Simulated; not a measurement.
# Transmission past a defect: Al wire along [110], 2 atoms a period, Fe in place of one Al, part 2 of 3

What does the defect do to the conductance?

DFT PBE, plane waves, PAW; relaxation of a wire's period (the session's first sound run).

So far. Step 2 (Relaxation of atoms and period): The cell's length comes to 2.455 Å with spin left out. That is -14 % against the start, more than a small adjustment.

## 3. The wire at its relaxed period

This step: DFT PBE, plane waves, PAW; channels and complex bands of a perfect wire.

At the relaxed period the Bloch states of the perfect wire are found at each energy: those that move forward count the open channels, and those that decay describe how a disturbance dies away inside the wire itself. An energy step of 0.035 eV is under the 0.039 eV that the program asks for its thermal average at 300 K.

input.yaml

```yaml
crystal:
  lattice:
    - [8.82, 0.0, 0.0]
    - [0.0, 8.228, 0.0]
    - [0.0, 0.0, 2.4551734969]
  atoms:
    - { symbol: Al, position: [0.362963684, 0.500026294, 0.0] }
    - { symbol: Al, position: [0.637036316, 0.500016936, 0.5] }
kpoints:
  mp_grid: { grid: [1, 1, 33] }
scf:
  occupations: { method: fermi_dirac, width: 0.05 }
hamiltonian:
  xc: pbe
output:
  transmission:
    e_range: [-1.26, 1.26]
    de: 0.035
    kmesh: [1, 1]
    reduced_basis: true
    leads: [[0, 0]]
basis:
  ecutwfc: "350 eV"
```

Started as:

```bash
$ dft run input.yaml --threads 4 --pin off --max-ram 16384MiB --backend cpu --events-out ev --progress --plain --runs-dir out
```

Numbers of over 12 decimals in the logs are rounded to 6 here.

Log:

```text
Warning: the atoms were moved onto the symmetric positions of the space group found under crystal.symmetry.tolerance 1.0e-5 (fractional; no operation is sought that the atoms, as they stand in a round, miss by more than twice it, and no atom is moved by as much as it), and the run uses the moved positions. Before a round's move an operation carried an atom to 7.70e-5 Å from where it should land, the largest such dist [...]
Warning: basis.ecutwfc = 350 eV is below the records' recommended 420 eV, and the density's cutoff is lower with it unless basis.ecutrho_ratio is high enough to keep the records' density cutoff: compare with a run at a higher cutoff
[...]
Crystal: 2 atoms, lattice volume = 178.174 Å³
Basis set: ecut = 350 eV, 2653 PW (Γ)
Bands: 7, of which v1, the nominal top of the filled ones, is band 3 counted from 1 (2 counted from 0)
Symmetry: 8 space group operations
[...]
k-points: 17 of 33
[...]
SCF iter   1: F=—  HF=-1072.845526 eV  |F-HF|=—  |Δ(HF+E_count)|=         —  Δρ=1.76e-3  dr2=1.06e-2  ethr=1.77e-3  ⟨swp⟩=6.8  Hψ=1228  notcnv=0
[...]
SCF iter   6: F=-1072.845813 eV  HF=-1072.845813 eV  |F-HF|=3.38e-9  |Δ(HF+E_count)|=   2.83e-7  Δρ=1.35e-6  dr2=8.94e-9  ethr=1.67e-9  ⟨swp⟩=4.2  Hψ=556  notcnv=0
SCF 1 converged in 6 iterations: F = -1072.845813 eV  dr2 = 8.94e-9
[...]
transmission: 3 of 18 steps passed
transmission: 6 of 18 steps passed
[...]
transmission: 18 of 18 steps passed
SCF converged after 6 iterations
Free energy (F): -1072.845813 eV
[...]
Internal energy: -1072.839700 eV  (E = F + TS)
E sigma→0 (E₀):  -1072.842756 eV
Entropy (-TS):   -0.006114 eV (-3.057 meV/atom)
Fermi energy:    -1.856822 eV
[...]
--- Band table (eV; the first three rows and the last of 17) ---
[...]
--- Transmission ---
  basis      : 535 plane waves across, 3 finite elements along
  points     : 1, standing for a mesh of 1 x 1
  filling    : by the input's occupations and mesh, since the crystals that have channels conduct as metals do. If one of these is a semiconductor, that mesh has misplaced its level
  energies   : 73 from -1.260000 to 1.260000 eV about the Fermi level, 0.035000 eV apart; the leads are filled to 0.000000 eV, and channels, transmission and decay are at 0.000000 eV
  crystal 0  : Al2, at the sites [0, 0], period 2.4552 Å: whole cells are its period
    offset         : up to 0.0000 Å between an atom of the period and one for which it stands
    filled         : 14.6 meV under the level at which it is neutral
    channels       : 2.000000e0 a spin
    conductance    : 2.1353e14 S/m² at 300 K; may be off by some 0.0 % by where its bands' edges are placed, 0.0 % from the distance to neutral
```

Wall time 9.5 s (4 threads of Arm Neoverse V1, shared host); peak memory 0.44 GiB.

Numbers from this step:

- energy at zero smearing: -1072.8428 eV
- channels at the energy nearest the Fermi level, one spin: 2
- conductance of the lead as this run defines it: 2.000 G₀
- band gap: 0 eV

Table of open channels of the lead, one spin by energy, zero at the Fermi level:

```csv
energy (eV),"open channels of the lead, one spin"
-1.190,2
-1.085,2
-1.015,2
-0.910,2
-0.805,2
-0.700,2
-0.595,2
-0.490,2
-0.385,2
-0.315,2
-0.210,2
-0.105,2
0.000,2
0.105,2
0.210,2
0.315,2
0.385,2
0.490,4
0.595,4
0.700,4
0.805,4
0.910,5
1.015,5
1.085,5
1.190,5
```

The slowest values at each energy, most degenerate partners merged, listed up to 1.5 1/Å. The Im kz of the slowest decaying states by energy, zero at the Fermi level:

```csv
energy (eV),decay 1 (Å⁻¹),decay 2 (Å⁻¹),decay 3 (Å⁻¹),decay 4 (Å⁻¹)
-1.190,0.0889,0.770,1.04,1.16
-1.085,0.0981,0.750,1.02,1.15
-1.015,0.103,0.737,1.01,1.14
-0.910,0.108,0.716,1.00,1.13
-0.805,0.112,0.695,0.986,1.12
-0.700,0.114,0.674,0.972,1.10
-0.595,0.115,0.651,0.958,1.09
-0.490,0.115,0.628,0.943,1.08
-0.385,0.114,0.604,0.929,1.06
-0.315,0.112,0.587,0.919,1.06
-0.210,0.108,0.562,0.903,1.04
-0.105,0.103,0.535,0.888,1.03
0.000,0.0962,0.506,0.872,1.01
0.105,0.0875,0.476,0.856,1.00
0.210,0.0760,0.443,0.840,0.986
0.315,0.0605,0.409,0.824,0.972
0.385,0.0460,0.384,0.812,0.962
0.490,0.343,0.795,0.947,0.999
0.595,0.296,0.777,0.932,0.985
0.700,0.241,0.759,0.916,0.970
0.805,0.168,0.741,0.900,0.956
0.910,0.722,0.884,0.941,0.952
1.015,0.703,0.868,0.926,0.938
1.085,0.689,0.857,0.916,0.928
1.190,0.669,0.840,0.900,0.913
```

By hand: the program gives 2.1353 × 10^14 S/m² over the cell's cross-section of 72.57 Å² = 7.257 × 10^-19 m², so one cell conducts 1.550 × 10^-4 S. Divided by G0 = 2e²/h = 7.748 × 10^-5 S this is 2.00 G0, a resistance of 6.45 kΩ.

At the computed energy nearest the Fermi level there are 2 channels a spin, and the thermal average gives 2.00 G₀.

## 4. Relaxing the junction

This step: DFT PBE, plane waves, PAW; relaxation of a junction in a wire, ends held.

System of this step: Al wire along [110], 2 atoms a period, Fe in place of one Al. The cell holds 18 atoms: 17 Al and 1 Fe. Cell: a = 8.820 Å, b = 8.228 Å, c = 22.097 Å, α = 90.0°, β = 90.0°, γ = 90.0°. Regions: held atoms, 12 atoms (12 Al); free atoms, 6 atoms (5 Al and 1 Fe). Vacuum lies along a and b. The structure's axis is c.

6 atoms at the defect are free to relax, while 12 stay where the perfect wire has them, so that the ends still repeat as a lead. The cutoff is set under the files' recommended one to save time.

input.yaml

```yaml
crystal:
  lattice:
    - [8.82, 0.0, 0.0]
    - [0.0, 8.228, 0.0]
    - [0.0, 0.0, 22.0965614722]
  atoms:
    - { symbol: Al, position: [0.362963684, 0.500026294, 0.0] }
    - { symbol: Al, position: [0.637036316, 0.500016936, 0.055555556] }
    - { symbol: Al, position: [0.362963684, 0.500026294, 0.111111111] }
    - { symbol: Al, position: [0.637036316, 0.500016936, 0.166666667] }
    - { symbol: Al, position: [0.362963684, 0.500026294, 0.222222222] }
    - { symbol: Al, position: [0.637036316, 0.500016936, 0.277777778] }
    - { symbol: Al, position: [0.362963684, 0.500026294, 0.333333333] }
    - { symbol: Al, position: [0.637036316, 0.500016936, 0.388888889] }
    - { symbol: Fe, position: [0.362963684, 0.500026294, 0.444444444], spin: 3.0 }
    - { symbol: Al, position: [0.637036316, 0.500016936, 0.5] }
    - { symbol: Al, position: [0.362963684, 0.500026294, 0.555555556] }
    - { symbol: Al, position: [0.637036316, 0.500016936, 0.611111111] }
    - { symbol: Al, position: [0.362963684, 0.500026294, 0.666666667] }
    - { symbol: Al, position: [0.637036316, 0.500016936, 0.722222222] }
    - { symbol: Al, position: [0.362963684, 0.500026294, 0.777777778] }
    - { symbol: Al, position: [0.637036316, 0.500016936, 0.833333333] }
    - { symbol: Al, position: [0.362963684, 0.500026294, 0.888888889] }
    - { symbol: Al, position: [0.637036316, 0.500016936, 0.944444444] }
magnetization:
  spin_polarized: true
kpoints:
  mp_grid: { grid: [1, 1, 2] }
scf:
  occupations: { method: fermi_dirac, width: 0.1 }
hamiltonian:
  xc: pbe
relax:
  constraints: [{ sites: [0, 1, 2, 3, 4, 5, 12, 13, 14, 15, 16, 17] }]
  f_tol: 0.06
  max_steps: 35
basis:
  ecutwfc: "350 eV"
```

Log:

```text
[...]
Warning: crystal.symmetry: narrowed to the stabiliser of the relax constraints — unitary ops 4 → 2; lowered at sites 5, 11 (the operations that carried what is held of a site onto what its image site leaves free; the constrained walk keeps no symmetry that its constraints do not admit)
[...]
Crystal: 18 atoms, lattice volume = 1603.569 Å³
Basis set: ecut = 350 eV, 23885 PW (Γ), exchange–correlation on 108×108×270 points (8 copies of the dense FFT grid, shifted against one another)
Bands: 53, of which v1, the nominal top of the filled ones, is band 34 counted from 1 (33 counted from 0)
Symmetry: 2 space group operations
k-points: 2
[...]
Starting moments: Σ|m| = 3 μB on 1 of 18 sites
[...]
SCF iter   1: F=—  HF=-13601.068674 eV  |F-HF|=—  |Δ(HF+E_count)|=         —  Δρ=1.11e-2 (↑1.04e-2 ↓1.11e-2)  dr2=1.59e1  dr2_m=1.82e-1  M=2.847 μB ∫|m|=3.691 μB  β_m=0.30  ethr=3.10e-3  ⟨swp⟩=10.5  Hψ=1263  notcnv=0
[...]
spin=Collinear: LDOS preconditioning applied to the charge; magnetization (m = ρ↑ − ρ↓) channel mixes plain (no charge-response kernel on spin).
SCF iter   2: F=—  HF=-13598.737480 eV  |F-HF|=—  |Δ(HF+E_count)|=    2.33e0  Δρ=7.29e-3 (↑6.53e-3 ↓7.29e-3)  dr2=5.86e0  dr2_m=1.03e-1  M=2.903 μB ∫|m|=3.851 μB  β_m=0.53  ethr=3.10e-3  ⟨swp⟩=3.0  Hψ=464  notcnv=0
[...]
SCF iter   8: F=-13597.657163 eV  HF=-13597.657145 eV  |F-HF|=1.83e-5  |Δ(HF+E_count)|=   6.55e-5  Δρ=3.81e-5 (↑1.82e-5 ↓3.81e-5)  dr2=7.38e-6  dr2_m=8.88e-6  M=2.886 μB ∫|m|=4.382 μB  ethr=7.68e-8  ⟨swp⟩=2.0  Hψ=661  notcnv=0
SCF 1 converged in 8 iterations: F = -13597.657163 eV  dr2 = 7.38e-6
[...]
relax step   1: F+E_penalty+E_count = -13597.65716324 eV  Δ(F+E_penalty+E_count) = +0.000e0 eV  max|allowed force component| = 8.979e-1 eV/Å  Δτ_max = 0.0000 Å  (8 SCF iters, dr2 threshold 9.00e-5 eV, accepted)
[...]
Starting moments: Σ|m| = 3 μB on 1 of 18 sites; this step starts from the density that it was given
[...]
SCF iter   1: F=—  HF=-13597.898207 eV  |F-HF|=—  |Δ(HF+E_count)|=         —  Δρ=2.21e-3 (↑1.66e-3 ↓2.21e-3)  dr2=1.88e-1  dr2_m=4.08e-2  M=2.853 μB ∫|m|=4.104 μB  β_m=0.30  ethr=2.49e-4  ⟨swp⟩=2.5  Hψ=943  notcnv=0  defer=1
eigensolver tolerance schedule calibrated: the retry pair's looser diagonalisation under-reported the residual by θ = 0.11 (0.10/decade); ethr = c·dr2/N_el runs at the constant in force after the calibration composes with the one it found (an armed cap, an earlier calibration), c = 9.4e-2
[...]
SCF iter   2: F=—  HF=-13597.878117 eV  |F-HF|=—  |Δ(HF+E_count)|=   2.01e-2  Δρ=1.55e-3 (↑9.93e-4 ↓1.55e-3)  dr2=5.90e-2  dr2_m=1.85e-2  M=2.869 μB ∫|m|=4.106 μB  β_m=0.52  ethr=2.49e-4  ⟨swp⟩=1.0  Hψ=212  notcnv=0
[...]
SCF iter   8: F=-13597.885144 eV  HF=-13597.885146 eV  |F-HF|=1.16e-6  |Δ(HF+E_count)|=   5.09e-6  Δρ=8.23e-6 (↑4.76e-6 ↓8.23e-6)  dr2=2.33e-6  dr2_m=2.94e-7  M=2.887 μB ∫|m|=3.994 μB  ethr=7.08e-8  ⟨swp⟩=3.8  Hψ=525  notcnv=0
SCF 2 converged in 8 iterations: F = -13597.885144 eV  dr2 = 2.33e-6
relax step   2: F+E_penalty+E_count = -13597.88514450 eV  Δ(F+E_penalty+E_count) = -2.280e-1 eV  max|allowed force component| = 3.742e-1 eV/Å  Δτ_max = 0.1681 Å  (8 SCF iters, dr2 threshold 5.04e-5 eV, accepted)
SCF iter   1: F=—  HF=-13597.924133 eV  |F-HF|=—  |Δ(HF+E_count)|=         —  Δρ=1.07e-3 (↑6.61e-4 ↓1.07e-3)  dr2=4.08e-2  dr2_m=6.83e-3  M=2.915 μB ∫|m|=3.877 μB  β_m=0.30  ethr=1.52e-3  ⟨swp⟩=6.5  Hψ=602  notcnv=0
[...]
SCF iter   9: F=-13597.925094 eV  HF=-13597.925094 eV  |F-HF|=4.14e-8  |Δ(HF+E_count)|=   1.17e-6  Δρ=2.88e-6 (↑1.36e-6 ↓2.88e-6)  dr2=1.82e-7  dr2_m=5.07e-8  M=2.926 μB ∫|m|=3.776 μB  ethr=8.42e-10  ⟨swp⟩=2.0  Hψ=630  notcnv=0
SCF 3 converged in 9 iterations: F = -13597.925094 eV  dr2 = 1.82e-7
relax step   3: F+E_penalty+E_count = -13597.92509383 eV  Δ(F+E_penalty+E_count) = -3.995e-2 eV  max|allowed force component| = 1.531e-1 eV/Å  Δτ_max = 0.1027 Å  (9 SCF iters, dr2 threshold 8.75e-6 eV, accepted)
[...]
relax step   4: F+E_penalty+E_count = -13597.93170288 eV  Δ(F+E_penalty+E_count) = -6.609e-3 eV  max|allowed force component| = 1.894e-2 eV/Å  Δτ_max = 0.0699 Å  (7 SCF iters, dr2 threshold 3.92e-6 eV, accepted)
[...]
SCF iter   4: F=-13597.931703 eV  HF=-13597.931703 eV  |F-HF|=2.89e-8  |Δ(HF+E_count)|=   6.22e-8  Δρ=9.03e-7 (↑6.06e-7 ↓9.03e-7)  dr2=3.07e-8  dr2_m=5.42e-10  M=2.956 μB ∫|m|=3.759 μB  ethr=2.90e-11  ⟨swp⟩=2.0  Hψ=722  notcnv=0
SCF 5 converged in 4 iterations: F = -13597.931703 eV  dr2 = 3.07e-8
relax step   5: F+E_penalty+E_count = -13597.93170344 eV  Δ(F+E_penalty+E_count) = -5.604e-7 eV  max|allowed force component| = 1.903e-2 eV/Å  Δτ_max = 0.0000 Å  (4 SCF iters, accepted)
SCF converged after 4 iterations
Magnetization: 2.9555 μB (34.9778 up, 32.0222 down)
Absolute magnetization: 3.7650 μB (∫|ρ↑−ρ↓|, with the PAW one-centre terms)
[...]
Per-site moments (μB) at R_I (Å): [(0.00283154, 1.012759), (0.010176, 1.012759), (0.00499456, 1.012759), (-0.010976, 1.012759), (-0.00216268, 1.012759), (0.021484, 1.012759), (-0.012614, 1.002292), (-0.012038, 1.003600), (2.514107, 1.002292), (-0.013028, 1.003382), (-0.012625, 1.003352), (0.020915, 1.009984), (-0.00180347, 1.012759), (-0.010919, 1.009984), (0.00471209, 1.012759), (0.010258, 1.012759), (0.00298985, 1.012759), (-0.00852795, 1.012759)]
Free energy (F): -13597.931703 eV
[...]
Internal energy: -13597.649870 eV  (E = F + TS)
E sigma→0 (E₀):  -13597.790787 eV
Entropy (-TS):   -0.281834 eV (-15.657 meV/atom)
Fermi energy:    -1.863597 eV
[...]
--- Forces (eV/Å), atoms counted from 1 ---
  atom   1  Al     0.01483521     0.00000000    -0.00486242
  atom   2  Al     0.02351248     0.00000000    -0.06007165
  atom   3  Al    -0.00719857     0.00000000    -0.06734334
  atom   4  Al     0.03562831     0.00000000     0.02004765
  atom   5  Al     0.07352283     0.00000000     0.23281876
  atom   6  Al    -0.13002607     0.00000000    -0.06352133
  atom   7  Al    -0.01610561     0.00000000    -0.01487864
  atom   8  Al     0.00094033     0.00000000    -0.01291976
  atom   9  Fe     0.01489335     0.00000000    -0.00136950
  atom  10  Al     0.00258533     0.00000000     0.00946855
  atom  11  Al    -0.01050808     0.00000000     0.01903429
  atom  12  Al     0.00142017     0.00000000    -0.01728287
  atom  13  Al    -0.04774975     0.00000000    -0.19594469
  atom  14  Al     0.05002225     0.00000000     0.01671829
  atom  15  Al    -0.01150963     0.00000000     0.07857601
  atom  16  Al     0.01488377     0.00000000     0.06341996
  atom  17  Al     0.01500139     0.00000000     0.00294355
  atom  18  Al    -0.02419353     0.00000000    -0.00485135
  max |Σ_I F_I| component: 4.58e-5 eV/Å
--- Relaxed structure (5 steps of the walk, 5 accepted, 0 SCFs on fresh bases) ---
  F+E_penalty+E_count = -13597.93170344 eV   max|allowed force component| = 1.903e-2 eV/Å
  atoms:
    - { symbol: Al, position: [0.362964, 0.500021615, -5.555553914281407e-11] }
    - { symbol: Al, position: [0.637036316, 0.500021615, 0.055556] }
    - { symbol: Al, position: [0.362964, 0.500021615, 0.111111] }
    - { symbol: Al, position: [0.637036316, 0.500021615, 0.166667] }
    - { symbol: Al, position: [0.362964, 0.500021615, 0.222222] }
    - { symbol: Al, position: [0.637036316, 0.500021615, 0.277778] }
    - { symbol: Al, position: [0.336066, 0.500021615, 0.335008] }
    - { symbol: Al, position: [0.602253, 0.500021615, 0.388189] }
    - { symbol: Fe, position: [0.365004, 0.500021615, 0.444362] }
    - { symbol: Al, position: [0.601623, 0.500021615, 0.500910] }
    - { symbol: Al, position: [0.334169, 0.500021615, 0.553751] }
    - { symbol: Al, position: [0.630777, 0.500021615, 0.611444] }
    - { symbol: Al, position: [0.362964, 0.500021615, 0.666667] }
    - { symbol: Al, position: [0.637036316, 0.500021615, 0.722222] }
    - { symbol: Al, position: [0.362964, 0.500021615, 0.777778] }
    - { symbol: Al, position: [0.637036316, 0.500021615, 0.833333] }
    - { symbol: Al, position: [0.362964, 0.500021615, 0.888889] }
    - { symbol: Al, position: [0.637036316, 0.500021615, 0.944444] }
```

The job ended after 30 s (4 threads; peak memory 1.7 GiB).

The steps of the relaxation:

```csv
step,energy less that of the first step (eV),largest force component (eV/Å)
1,0.0000,0.8979
2,-0.2280,0.3742
3,-0.2679,0.1531
4,-0.2745,0.0189
5,-0.2745,0.0190
```

The atoms that moved most (Å):

```csv
atom,dx,dy,dz,length
Al10,-0.312,0.000,0.020,0.313
Al8,-0.307,0.000,-0.015,0.307
Al11,-0.254,0.000,-0.040,0.257
Al7,-0.237,0.000,0.037,0.240
Al12,-0.055,0.000,0.007,0.056
Fe9,0.018,0.000,-0.002,0.018
```

The relaxed structure:

```cif
data_structure
_symmetry_space_group_name_H-M 'P 1'
_symmetry_Int_Tables_number 1
_cell_length_a 8.8200
_cell_length_b 8.2280
_cell_length_c 22.0966
_cell_angle_alpha 90.000
_cell_angle_beta 90.000
_cell_angle_gamma 90.000
_cell_volume 1603.57
loop_
_atom_site_label
_atom_site_type_symbol
_atom_site_fract_x
_atom_site_fract_y
_atom_site_fract_z
_atom_site_occupancy
Al1 Al 0.36296 0.50002 0.00000 1
Al2 Al 0.63704 0.50002 0.05556 1
Al3 Al 0.36296 0.50002 0.11111 1
Al4 Al 0.63704 0.50002 0.16667 1
Al5 Al 0.36296 0.50002 0.22222 1
Al6 Al 0.63704 0.50002 0.27778 1
Al7 Al 0.33607 0.50002 0.33501 1
Al8 Al 0.60225 0.50002 0.38819 1
Fe9 Fe 0.36500 0.50002 0.44436 1
Al10 Al 0.60162 0.50002 0.50091 1
Al11 Al 0.33417 0.50002 0.55375 1
Al12 Al 0.63078 0.50002 0.61144 1
Al13 Al 0.36296 0.50002 0.66667 1
Al14 Al 0.63704 0.50002 0.72222 1
Al15 Al 0.36296 0.50002 0.77778 1
Al16 Al 0.63704 0.50002 0.83333 1
Al17 Al 0.36296 0.50002 0.88889 1
Al18 Al 0.63704 0.50002 0.94444 1
```

Numbers from this step:

| Item | Value |
| --- | --- |
| energy at zero smearing | -13597.7908 eV |
| total moment | 2.956 μB |
| absolute moment | 3.765 μB |

Site moment by atom:

```csv
atom,site moment (μB)
Al1,0.00
Al2,0.01
Al3,0.00
Al4,-0.01
Al5,0.00
Al6,0.02
Al7,-0.01
Al8,-0.01
Fe9,2.51
Al10,-0.01
Al11,-0.01
Al12,0.02
Al13,0.00
Al14,-0.01
Al15,0.00
Al16,0.01
Al17,0.00
Al18,-0.01
```

The largest force component on a free atom ends at 0.019 eV/Å, under the limit of 0.06. Fe ends nearest to Al at 2.43 Å, Al at 2.43 Å, Al at 2.43 Å and Al at 2.43 Å; its sphere holds +2.51 μB.

(Continued in part 3 of 3.)

[Logs are printed without paths, hosts, clocks, repeated set-up lines and the standing remarks that a program may print on its own settings, such as how far it seeks lower states.]

[Hosts, paths, dates, database ids (printed as entryN), source tags and the programs' standing remarks are cut or masked in the printed files.]
